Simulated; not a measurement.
# HfSi2As4 bilayer (AB) in a perpendicular field, part 2 of 3

Aim: how the HfSi2As4 bilayer (AB) screens a field along its normal, and what the field does to its bands. A positive field points along +c.

Plane-wave DFT, PBE-D3(BJ), built-in PAW (the session's first sound run).

So far. Step 2 (Relaxing the slab): The lattice constant a goes from 3.630 to 3.731 Å.

**3. Single point, field 0, start network**

A sawtooth potential applies the field, turning back in the middle of the vacuum. With the dipole correction the typed value is the field outside the slab. The induced dipole is small, so the SCF threshold is tight.

The cell differs from the one that the last finished run ended in (c 75.159 → 40.838 Å).

input.yaml

```yaml
crystal:
  lattice:
    - [3.731114575, 0.0, 0.0]
    - [-1.8655572875, 3.2312400064, 0.0]
    - [0.0, 0.0, 40.8382027753]
  atoms:
    - { symbol: As, position: [0.0, 0.0, 0.2203818824] }
    - { symbol: Si, position: [0.3333333333, 0.6666666667, 0.2466339394] }
    - { symbol: As, position: [0.3333333333, 0.6666666667, 0.3037668456] }
    - { symbol: Hf, position: [0.0, 0.0, 0.3424048415] }
    - { symbol: As, position: [0.3333333333, 0.6666666667, 0.3809194101] }
    - { symbol: Si, position: [0.3333333333, 0.6666666667, 0.4379663062] }
    - { symbol: As, position: [0.0, 0.0, 0.4641904279] }
    - { symbol: As, position: [0.3333333333, 0.6666666667, 0.5357323599] }
    - { symbol: Si, position: [0.6666666667, 0.3333333333, 0.5618838831] }
    - { symbol: As, position: [0.6666666667, 0.3333333333, 0.6190284496] }
    - { symbol: Hf, position: [0.3333333333, 0.6666666667, 0.6576183126] }
    - { symbol: As, position: [0.6666666667, 0.3333333333, 0.6962311668] }
    - { symbol: Si, position: [0.6666666667, 0.3333333333, 0.7533618401] }
    - { symbol: As, position: [0.3333333333, 0.6666666667, 0.7796181176] }
kpoints:
  mp_grid: { grid: [18, 18, 1] }
  band_path:
    path: [[0, 0, 0], [0.5, 0, 0], [0.33333333, 0.33333333, 0], [0, 0, 0]]
    npoints: 16
hamiltonian:
  xc: pbe
  dispersion: d3bj
scf:
  occupations: { method: fermi_dirac, width: 0.05 }
  convergence: { dr2_threshold: 1.0e-10 }
efield:
  axis: 3
  dipole_correction: true
  ramp_position: 0.97
  ramp_width: 0.06
  amplitude: 0
output:
  dos: { projected: true, e_range: [-6, 5] }
  bader: true
  write_potential: true
  write_density: true
  volumetric_format: npy
  elf: true
```

On the command line:

```console
$ dft run input.yaml --threads 4 --pin off --max-ram 12288MiB --backend cpu --events-out ev --progress --plain --runs-dir out
```

Numbers of over 12 decimals in the logs are rounded to 6 here.

Output:

```text
[...]
Crystal: 14 atoms, lattice volume = 492.351 Å³
Basis set: ecut = 420 eV, 9677 PW (Γ)
Bands: 113, of which v1, the nominal top of the filled ones, is band 94 counted from 1 (93 counted from 0)
Symmetry: 6 space group operations
[...]
k-points: 37 of 324 (time reversal used)
[...]
SCF iter   1: F=—  HF=-72843.059706 eV  |F-HF|=—  |Δ(HF+E_count)|=         —  Δρ=2.89e-3  dr2=7.44e-2  ethr=1.77e-3  p=0.002 e·Å  D=8.69e-4 V/Å  ΔV_dip=-0.04 eV  dr2_dipole=8.06e-3  V_vac-E_F(+/−)=4.86/4.90 eV  ⟨swp⟩=6.8  Hψ=15927  notcnv=0  defer=150
efield: sawtooth ramp at fractional position 0.9700 (set: `efield.ramp_position`, or a place that a band, a saddle search or an elastic batch's reference lends), width 0.0600; the density the first Hamiltonian is built on has a dipole p = 0.002 e·Å; the dipole correction subtracts the counter field D = 8.69e-4 V/Å, which shifts the + side's vacuum level by -0.04 eV against the − side's; the planar-averaged density in the ramp window peaks in size at 5.4e-6 e/Å³
[...]
SCF iter   2: F=—  HF=-72843.072264 eV  |F-HF|=—  |Δ(HF+E_count)|=   1.26e-2  Δρ=1.68e-3  dr2=1.13e-1  ethr=3.96e-5  p=-0.002 e·Å  D=-8.32e-4 V/Å  ΔV_dip=0.03 eV  dr2_dipole=6.33e-4  V_vac-E_F(+/−)=5.02/4.98 eV  ⟨swp⟩=2.9  Hψ=7527  notcnv=0  defer=415
[...]
SCF iter  12: F=-72843.058533 eV  HF=-72843.058533 eV  |F-HF|=1.02e-10  |Δ(HF+E_count)|=  8.00e-10  Δρ=1.07e-7  dr2=8.31e-11  ethr=1.00e-12  p=-0.000 e·Å  D=-4.17e-5 V/Å  ΔV_dip=0.00 eV  dr2_dipole=3.06e-11  V_vac-E_F(+/−)=4.99/4.99 eV  ⟨swp⟩=11.6  Hψ=15293  notcnv=0
SCF 1 converged in 12 iterations: F = -72843.058533 eV  dr2 = 8.31e-11
[...]
NSCF: frozen V_eff on 49 k-points
efield: sawtooth ramp at fractional position 0.9700 (kept from the solve that this one continues, or follows in the run), width 0.0600; the density the first Hamiltonian is built on has a dipole p = -0.000 e·Å; the dipole correction subtracts the counter field D = -4.17e-5 V/Å, which shifts the + side's vacuum level by +0.00 eV against the − side's; the planar-averaged density in the ramp window peaks in size at 4.0e-7 e/Å³
[...]
SCF converged after 12 iterations
Free energy (F): -72843.058533 eV
[...]
Internal energy: -72843.040109 eV  (E = F + TS)
E sigma→0 (E₀):  -72843.049321 eV
Entropy (-TS):   -0.018424 eV (-1.316 meV/atom)
Fermi energy:    4.299718 eV
Dipole field:    D = -0.000046 V/Å  (p = -0.000126 e·Å, saw-weighted, corrected)
Work function:   Φ+ = 4.9917 eV   Φ− = 4.9898 eV
Levels:          The Fermi level and band energies are counted from a zero that moves with the ramp; work functions are not
[...]
--- Band table (eV; the first three rows and the last of 37) ---
  k-point 0: bands = [... 90 lower, 4.3916, 4.3916, 4.4065, 4.4065, 4.9101, 5.3710, 5.9196, 6.0267, ... 15 higher]
  k-point 1: bands = [... 90 lower, 4.2875, 4.3033, 4.3296, 4.3451, 5.0281, 5.3920, 6.2313, 6.2943, ... 15 higher]
  k-point 2: bands = [... 90 lower, 4.0121, 4.0276, 4.1618, 4.1788, 5.1031, 5.2922, 6.4599, 6.5337, ... 15 higher]
  k-point 36: bands = [... 90 lower, 2.7039, 2.7244, 3.5814, 3.5895, 5.5397, 5.6121, 5.9727, 6.1394, ... 15 higher]
--- Bader charges: 14 sites ---
  site symbol  charge [e]  shift [e]
     0     As     -0.6202     0.0026
     1     Si      0.9506     0.0071
     2     As     -1.1615     0.0051
     3     Hf      1.6629     0.0014
     4     As     -1.1615     0.0052
     5     Si      0.9486     0.0071
     6     As     -0.6192     0.0026
     7     As     -0.6147     0.0027
     8     Si      0.9406     0.0067
     9     As     -1.1561     0.0048
    10     Hf      1.6614     0.0014
    11     As     -1.1610     0.0051
    12     Si      0.9503     0.0071
    13     As     -0.6202     0.0026
  estimated error of the sums over rays = 7.9e-4 e
```

Run time: 1.9 min. Hardware: 4 threads of Intel Xeon Platinum 8488C (Sapphire Rapids), shared host; peak memory 3.1 GiB.

This step gave:

```yaml
energy_at_zero_smearing: -72843.0493 eV
work_function_upper_face: 4.992 eV
dipole_along_the_normal: -1.26e-4 e·Å
```

Running mean over a fixed 2.7 Å (it still follows the layers) of the planar mean; the ramp of the sawtooth is left out. Electron's electrostatic potential energy less the Fermi level against z:

z (Å), electron's electrostatic potential energy less the Fermi level (eV) and a bar from the least value:
```
        4       4.99 ##############################
        5       4.99 ##############################
        6       4.94 ##############################
        7       4.10 ############################
        8       1.31 ####################
        9      -3.58 #######
       10      -4.30 #####
       11      -2.74 #########
       12      -1.08 ##############
       13      -4.73 ####
       14      -6.28 
       15      -4.64 ####
       16      -1.07 ##############
       17      -2.93 #########
       18      -4.43 #####
       19      -3.55 #######
       20       0.29 #################
       21      -0.01 #################
       22      -4.12 ######
       23      -4.16 ######
       24      -2.36 ##########
       25      -1.34 #############
       26      -5.11 ###
       27      -6.22 
       28      -4.14 ######
       29      -0.96 ##############
       30      -3.20 ########
       31      -4.53 #####
       32      -2.86 #########
       33       1.89 ######################
       34       4.42 ############################
       35       4.96 ##############################
       36       4.99 ##############################
       37       4.99 ##############################
```

The density of states has structure finer than the step of the table below, so its rows give means over 0.2 eV, whole bins alone (the curve runs from -6 to 1.99 eV). Peaks (eV: height): -4.57: 17.2, -2.58: 13.8, -2.36: 13.9, -2.11: 14.6, -1.86: 13.7, -1.70: 22.2, -0.95: 16.7.

Density of states against energy, zero at the Fermi level; means over each step:

```
energy (eV)  density of states (states/eV a cell)
       -5.8                                 0.946
       -5.6                                  1.16
       -5.4                                  1.89
       -5.2                                 0.590
       -5.0                                 0.931
       -4.8                                  2.17
       -4.6                                  10.5
       -4.4                                  6.59
       -4.2                                  8.81
       -4.0                                  8.37
       -3.8                                  9.02
       -3.6                                  6.06
       -3.4                                  6.47
       -3.2                                  9.07
       -3.0                                  6.95
       -2.8                                  8.79
       -2.6                                  10.5
       -2.4                                  9.99
       -2.2                                  9.23
       -2.0                                  8.68
       -1.8                                  11.4
       -1.6                                  9.86
       -1.4                                  9.05
       -1.2                                  9.40
       -1.0                                  11.5
       -0.8                                  11.1
       -0.6                                  8.30
       -0.4                                  3.99
       -0.2                                  1.78
        0.0                                  2.22
        0.2                                  2.83
        0.4                                  4.41
        0.6                                  5.58
        0.8                                  3.24
        1.0                                  2.00
        1.2                                  1.62
        1.4                                  2.65
        1.6                                  3.86
        1.8                                  7.19
```

Projected DOS per atom over height of the atomic layer and energy from the Fermi level. Layers: As Si As Hf As Si As As Si As Hf As Si As from below.

Ten even steps from '0' (0.01 states/eV) to '9' (1.50 states/eV), each cell a mean:
```
23131433413032
12000111100021
00020100002000
00080000008000
00090000009000
00130000013100
00323000032300
20868044097802
40878033187904
62445144254426
93543255244539
52435366353425
54435355353445
43222344332234
43333344333334
32334233243323
34533334343543
23424333342433
22212333321121
00000000000000
00000000000000
00000000000000
```
Columns: height of the atomic layer (Å) from 9 to 31.8 (not evenly spaced); rows upwards: energy from the Fermi level (eV) from -5.96 to 1.96.

The electronic bands at the labelled points (eV, zero at the Fermi level):

```
  point  band 91  band 92  band 93  band 94  band 95  band 96  band 97  band 98
      Γ     0.09     0.09     0.11     0.11     0.61     1.07     1.62     1.73
halfway    -0.75    -0.72    -0.69    -0.68     0.40     0.45     1.58     1.74
      M    -1.33    -1.30    -0.22    -0.20    -0.12    -0.07     1.08     1.28
halfway    -1.48    -1.33    -0.96    -0.83     0.60     0.66     1.99     2.08
      K    -1.60    -1.58    -0.72    -0.71     1.24     1.31     1.67     1.84
halfway    -0.93    -0.89    -0.88    -0.65     0.51     0.55     2.42     2.50
      Γ     0.09     0.09     0.11     0.11     0.61     1.07     1.62     1.73
```

ELF in the ca plane at fractional y = 0.667, with atoms of Si and As and Hf within 0.2 Å of it. It is the smooth field of the valence electrons, not physical close to the nuclei.

Ten even steps from '0' (0.00) to '9' (0.88), each cell a mean:
```
00001256766665420124442111234421013566666300
00001357776554310012221111122210012455666410
00000246666666421134552111245531124666665201
00000023456788654467886212588765446887643114
00000001135787667766677424776667776787521138
00000000014544379863356424653358984445410169
00000000013434479852236424642248984434310179
00000000024654479864356424663367984456410169
00000001235787667767787423787766766788531137
00000124556788643457885212478764346887653113
```
Columns run along c (16.0 Å, from fractional 0.13 to 0.52 of the cell), rows up along a (3.7 Å). Atoms in or near the plane, at fractional coordinates: Si at (0.25, 0.33), As at (0.30, 0.33), As at (0.38, 0.33), Si at (0.44, 0.33).

Electrostatic potential energy in the ca plane at fractional y = 0.667, with atoms of Si and As and Hf within 0.2 Å of it. With pseudopotentials it is smooth inside the atoms' cores, unlike the true potential.

Ten even steps from '0' (-24 eV) to '9' (9 eV), each cell a mean:
```
99999999999999999998777889999998765678999999
99999999999999999998667899999998765578999999
99999999999999999998778889999998766678899999
99999999999999999998887667888767777777678888
99999999999999999999874114775444688864444775
99999999999999999999850000564796478845984561
99999999999999999999840000554998378747995450
99999999999999999999851001663785478854874562
99999999999999999999875225785434688874435776
99999999999999999998877778898777877778778998
```
Columns run along c (16.0 Å, from fractional 0.04 to 0.43 of the cell; values clipped at the 3rd and 97th percentile), rows up along a (3.7 Å). Atoms in or near the plane, at fractional coordinates: Si at (0.25, 0.33), As at (0.30, 0.33), As at (0.38, 0.33).

Valence density in the ca plane at fractional y = 0.667, with atoms of Si and As and Hf within 0.2 Å of it. It is the smooth field of the valence electrons, not physical close to the nuclei.

Ten steps, logarithmic in the rise over the least value, from '0' (0 e/Å³) to '9' (24 e/Å³), each cell a mean:
```
00000000011111000000111111111000000111110000
00000000011111000000011121110000000111111000
00000000011111000000111111111100000111110000
00000000011111110111221111122111011111110000
00000000001121111124432111234421111121100001
00000000001111122247862111258852221111100001
00000000001110122259973111369963221011100012
00000000001111122247852111257742221111100001
00000000001122111123332111223321111221100001
00000000011111110011111111111110001111110000
```
Columns run along c (16.0 Å, from fractional 0.13 to 0.52 of the cell), rows up along a (3.7 Å). Atoms in or near the plane, at fractional coordinates: Si at (0.25, 0.33), As at (0.30, 0.33), As at (0.38, 0.33), Si at (0.44, 0.33).

The work function of the upper face is 4.99 eV.

**4. Atoms held, field 0.1 V/Å**

input.yaml, as its differences from that of step 3:

```diff
@@ -36,6 +36,4 @@
   ramp_width: 0.06
-  amplitude: 0
+  amplitude: 0.1
 output:
-  dos: { projected: true, e_range: [-6, 5] }
-  bader: true
   write_potential: true
@@ -43,2 +41 @@
   volumetric_format: npy
-  elf: true
```

Output:

```text
[...]
Crystal: 14 atoms, lattice volume = 492.351 Å³
Basis set: ecut = 420 eV, 9677 PW (Γ)
Bands: 113, of which v1, the nominal top of the filled ones, is band 94 counted from 1 (93 counted from 0)
Symmetry: 6 space group operations
[...]
k-points: 37 of 324 (time reversal used)
[...]
k-point 0: bands = [... 90 lower, 4.3878, 4.3878, 4.4098, 4.4098, 4.9101, 5.3698, 5.9201, 6.0253, ... 15 higher]
  k-point 1: bands = [... 90 lower, 4.2838, 4.3064, 4.3258, 4.3482, 5.0277, 5.3915, 6.2289, 6.2942, ... 15 higher]
  k-point 2: bands = [... 90 lower, 4.0081, 4.0310, 4.1583, 4.1816, 5.1020, 5.2926, 6.4590, 6.5109, ... 15 higher]
  k-point 36: bands = [... 90 lower, 2.6886, 2.7389, 3.5684, 3.6019, 5.5350, 5.6177, 5.9771, 6.1276, ... 15 higher]
[key lines of the parts left out:]
SCF converged after 15 iterations
Free energy (F): -72843.066791 eV
Fermi energy:    4.299415 eV
Dipole field:    D = 0.060738 V/Å  (p = 0.165261 e·Å, saw-weighted, corrected)
```

Run time: 94 s. Hardware: 4 threads; peak memory 2.8 GiB.

The dipole is 0.165 e·Å.

**5. Single point, field -0.1 V/Å**

input.yaml, as its differences from that of step 4:

```diff
@@ -36,3 +36,3 @@
   ramp_width: 0.06
-  amplitude: 0.1
+  amplitude: -0.1
 output:
```

Output:

```text
[...]
Crystal: 14 atoms, lattice volume = 492.351 Å³
Basis set: ecut = 420 eV, 9677 PW (Γ)
Bands: 113, of which v1, the nominal top of the filled ones, is band 94 counted from 1 (93 counted from 0)
Symmetry: 6 space group operations
[...]
k-points: 37 of 324 (time reversal used)
[...]
k-point 0: bands = [... 90 lower, 4.3928, 4.3928, 4.4049, 4.4049, 4.9089, 5.3716, 5.9152, 6.0288, ... 15 higher]
  k-point 1: bands = [... 90 lower, 4.2885, 4.3017, 4.3306, 4.3435, 5.0273, 5.3920, 6.2270, 6.2955, ... 15 higher]
  k-point 2: bands = [... 90 lower, 4.0133, 4.0257, 4.1626, 4.1774, 5.1029, 5.2918, 6.4596, 6.5147, ... 15 higher]
  k-point 36: bands = [... 90 lower, 2.7093, 2.7186, 3.5768, 3.5941, 5.5437, 5.6057, 5.9674, 6.1504, ... 15 higher]
[key lines of the parts left out:]
SCF converged after 15 iterations
Free energy (F): -72843.066813 eV
Fermi energy:    4.299362 eV
Dipole field:    D = -0.060822 V/Å  (p = -0.165489 e·Å, saw-weighted, corrected)
```

Elapsed: 92 s, on 4 threads; peak memory 2.8 GiB; 6 min of CPU time.

The dipole is -0.165 e·Å.

**6. Single point, field 0.2 V/Å**

input.yaml, as its differences from that of step 5:

```diff
@@ -36,3 +36,3 @@
   ramp_width: 0.06
-  amplitude: -0.1
+  amplitude: 0.2
 output:
```

Output:

```text
[...]
Crystal: 14 atoms, lattice volume = 492.351 Å³
Basis set: ecut = 420 eV, 9677 PW (Γ)
Bands: 113, of which v1, the nominal top of the filled ones, is band 94 counted from 1 (93 counted from 0)
Symmetry: 6 space group operations
[...]
k-points: 37 of 324 (time reversal used)
[...]
k-point 0: bands = [... 90 lower, 4.3826, 4.3826, 4.4132, 4.4132, 4.9090, 5.3680, 5.9166, 6.0248, ... 15 higher]
  k-point 1: bands = [... 90 lower, 4.2788, 4.3095, 4.3208, 4.3515, 5.0261, 5.3908, 6.2201, 6.2951, ... 15 higher]
  k-point 2: bands = [... 90 lower, 4.0029, 4.0345, 4.1535, 4.1846, 5.0997, 5.2929, 6.4563, 6.4858, ... 15 higher]
  k-point 36: bands = [... 90 lower, 2.6726, 2.7527, 3.5552, 3.6141, 5.5295, 5.6226, 5.9806, 6.1150, ... 15 higher]
[key lines of the parts left out:]
SCF converged after 15 iterations
Free energy (F): -72843.091587 eV
Fermi energy:    4.298443 eV
Dipole field:    D = 0.121527 V/Å  (p = 0.330662 e·Å, saw-weighted, corrected)
```

Elapsed: 92 s, on 4 threads; peak memory 2.8 GiB.

The dipole is 0.331 e·Å.

**7. Single point, field -0.2 V/Å**

input.yaml, as its differences from that of step 6:

```diff
@@ -36,3 +36,3 @@
   ramp_width: 0.06
-  amplitude: 0.2
+  amplitude: -0.2
 output:
```

Output:

```text
[...]
Crystal: 14 atoms, lattice volume = 492.351 Å³
Basis set: ecut = 420 eV, 9677 PW (Γ)
Bands: 113, of which v1, the nominal top of the filled ones, is band 94 counted from 1 (93 counted from 0)
Symmetry: 6 space group operations
[...]
k-points: 37 of 324 (time reversal used)
[...]
k-point 0: bands = [... 90 lower, 4.3900, 4.3900, 4.4060, 4.4060, 4.9066, 5.3716, 5.9073, 6.0311, ... 15 higher]
  k-point 1: bands = [... 90 lower, 4.2859, 4.3025, 4.3279, 4.3446, 5.0254, 5.3918, 6.2170, 6.2972, ... 15 higher]
  k-point 2: bands = [... 90 lower, 4.0105, 4.0266, 4.1600, 4.1783, 5.1015, 5.2913, 6.4578, 6.4889, ... 15 higher]
  k-point 36: bands = [... 90 lower, 2.6935, 2.7326, 3.5638, 3.6066, 5.5470, 5.5987, 5.9612, 6.1606, ... 15 higher]
[key lines of the parts left out:]
SCF converged after 15 iterations
Free energy (F): -72843.091633 eV
Fermi energy:    4.298337 eV
Dipole field:    D = -0.121610 V/Å  (p = -0.330889 e·Å, saw-weighted, corrected)
```

The job ended after 92 s (4 threads; peak memory 2.8 GiB).

The dipole is -0.331 e·Å.

**8. Atoms held, field 0.35 V/Å**

input.yaml, as its differences from that of step 7:

```diff
@@ -34,6 +34,8 @@
   dipole_correction: true
-  ramp_position: 0.97
-  ramp_width: 0.06
-  amplitude: -0.2
+  ramp_position: 0.9585
+  ramp_width: 0.083
+  amplitude: 0.35
 output:
+  dos: { projected: true, e_range: [-6, 5] }
+  bader: true
   write_potential: true
@@ -41 +43,2 @@
   volumetric_format: npy
+  elf: true
```

Output:

```text
[...]
Crystal: 14 atoms, lattice volume = 492.351 Å³
Basis set: ecut = 420 eV, 9677 PW (Γ)
Bands: 113, of which v1, the nominal top of the filled ones, is band 94 counted from 1 (93 counted from 0)
Symmetry: 6 space group operations
[...]
k-points: 37 of 324 (time reversal used)
[...]
2     As     -1.1558     0.0045
     3     Hf      1.6618     0.0014
     4     As     -1.1634     0.0052
     5     Si      0.9483     0.0072
     6     As     -0.6172     0.0026
     7     As     -0.6167     0.0027
     8     Si      0.9409     0.0067
     9     As     -1.1543     0.0047
    10     Hf      1.6624     0.0014
    11     As     -1.1659     0.0055
    12     Si      0.9469     0.0075
    13     As     -0.5910     0.0026
  estimated error of the sums over rays = 8.0e-4 e
[key lines of the parts left out:]
SCF converged after 15 iterations
Free energy (F): -72843.159798 eV
Fermi energy:    4.295721 eV
Dipole field:    D = 0.212736 V/Å  (p = 0.578835 e·Å, saw-weighted, corrected)
```

Wall time 2.1 min (4 threads); peak memory 3.1 GiB; 8.5 min of CPU time.

The dipole is 0.579 e·Å.

[end of part 2 of 3]

[Logs are printed without paths, hosts, clocks, repeated set-up lines and the standing remarks that a program may print on its own settings, such as how far it seeks lower states.]

[Hosts, paths, dates, database ids (printed as entryN), source tags and the programs' standing remarks are cut or masked in the printed files.]

[Maps of the electrostatic potential energy from the program leave out the sawtooth potential of an applied field or a dipole correction, so their vacuum need not be flat; planar profiles and work functions include it.]

[The density of states shown here was stored with 400 of the rows of the run's finer table, so its peaks can read low, often by over a quarter, or be missed, and its means over a window can be off by a tenth or more.]
